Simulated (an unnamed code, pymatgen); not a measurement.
## Powder pattern of CdPb₂

```cif
data_sample
_cell_length_a 8.82968
_cell_length_b 5.92849
_cell_length_c 3.43590
_cell_angle_alpha 90.0000
_cell_angle_beta 96.9089
_cell_angle_gamma 90.0000
_space_group_name_H-M_alt 'C2/m'
_space_group_IT_number 12
loop_
_space_group_symop_operation_xyz
  'x,y,z'
  '-x,-y,-z'
  '-x,y,-z'
  'x,-y,z'
  'x+1/2,y+1/2,z'
  '-x+1/2,-y+1/2,-z'
  '-x+1/2,y+1/2,-z'
  'x+1/2,-y+1/2,z'
loop_
_atom_site_label
_atom_site_type_symbol
_atom_site_fract_x
_atom_site_fract_y
_atom_site_fract_z
_atom_site_occupancy
  Pb1 Pb 0.67763 0.000000 0.29833 1
  Cd1 Cd 0.000000 0.000000 0.000000 1
```

The structure is made up (other elements in a known structure type) and was relaxed with DFT (PBE) in that symmetry; it need not be stable.

Q: Which lines appear with X-rays of λ = 0.7293 Å between 1° and 25°, and how strong are they (lines of intensity 0.1 or more; no thermal factor)?

| 2θ (°) | d (Å) | I | hkl |
| --- | --- | --- | --- |
| 8.517 | 4.9108 | 5.6 | 110 |
| 9.545 | 4.3828 | 10.2 | 200 |
| 14.132 | 2.9642 | 63.2 | 020 |
| 14.476 | 2.8943 | 14.2 | 1 1 -1 |
| 14.630 | 2.8640 | 52.5 | 2 0 -1 |
| 15.426 | 2.7170 | 100.0 | 111 |
| 15.996 | 2.6208 | 89.9 | 310 |
| 16.460 | 2.5474 | 2.2 | 201 |
| 17.081 | 2.4554 | 5.4 | 220 |
| 19.118 | 2.1958 | 1.2 | 3 1 -1 |
| 20.395 | 2.0597 | 44.6 | 2 2 -1 |
| 21.250 | 1.9777 | 1.2 | 311 |
| 21.515 | 1.9537 | 4.4 | 4 0 -1 |
| 21.759 | 1.9320 | 2.2 | 221 |
| 21.807 | 1.9278 | 0.7 | 130 |
| 24.048 | 1.7504 | 15.6 | 401 |
| 24.692 | 1.7055 | 2.7 | 002 |
| 24.807 | 1.6976 | 3.7 | 1 3 -1 |

The strongest lines are 111 at 15.43°, 310 at 16.00° and 020 at 14.13°. Calculated with pymatgen: kinematic powder X-ray diffraction, neutral independent atoms without anomalous dispersion, Lorentz-polarisation factor of an unpolarised beam without monochromator.

Intensity goes as |F|² × multiplicity × Lorentz-polarisation factor, with F = Σ f exp(−B s²) × Σ exp 2πi(hx + ky + lz) over the elements, s = sin θ/λ (f in electrons):

| hkl | s (Å⁻¹) | Pb: f·T × phase sum | Cd: f·T × phase sum | abs F | m | LP | I |
| --- | --- | --- | --- | --- | --- | --- | --- |
| 111 | 0.184 | 70.87 × (3.95) | 39.91 × (2.00) | 360.1 | 4 | 108.1 | 100.0 |
| 200 | 0.114 | 76.53 × (-2.46) | 44.01 × (2.00) | 100.0 | 2 | 285.9 | 10.2 |
| 1 1 -1 | 0.173 | 71.80 × (-2.90) | 40.58 × (2.00) | 127.3 | 4 | 123.0 | 14.2 |

For 111, |F| is 99 % of what all atoms in phase would give; for 200 it is 25 %.

Measured cost of the runs behind these results (CdPb2), all on 4 threads of Arm Neoverse V1, shared host:

| program | run | level | atoms | k-mesh | cutoff | wall time |
| --- | --- | --- | --- | --- | --- | --- |
| pymatgen | X-ray powder pattern | – | – | – | – | 1.7 s |
| unnamed code | cell relaxation | PBE | 3 | 6×6×6 | 420 eV | 49 s |

[Logs are printed without paths, hosts, clocks, repeated set-up lines and the standing remarks that a program may print on its own settings, such as how far it seeks lower states.]

[A formula made up here can match a known compound.]
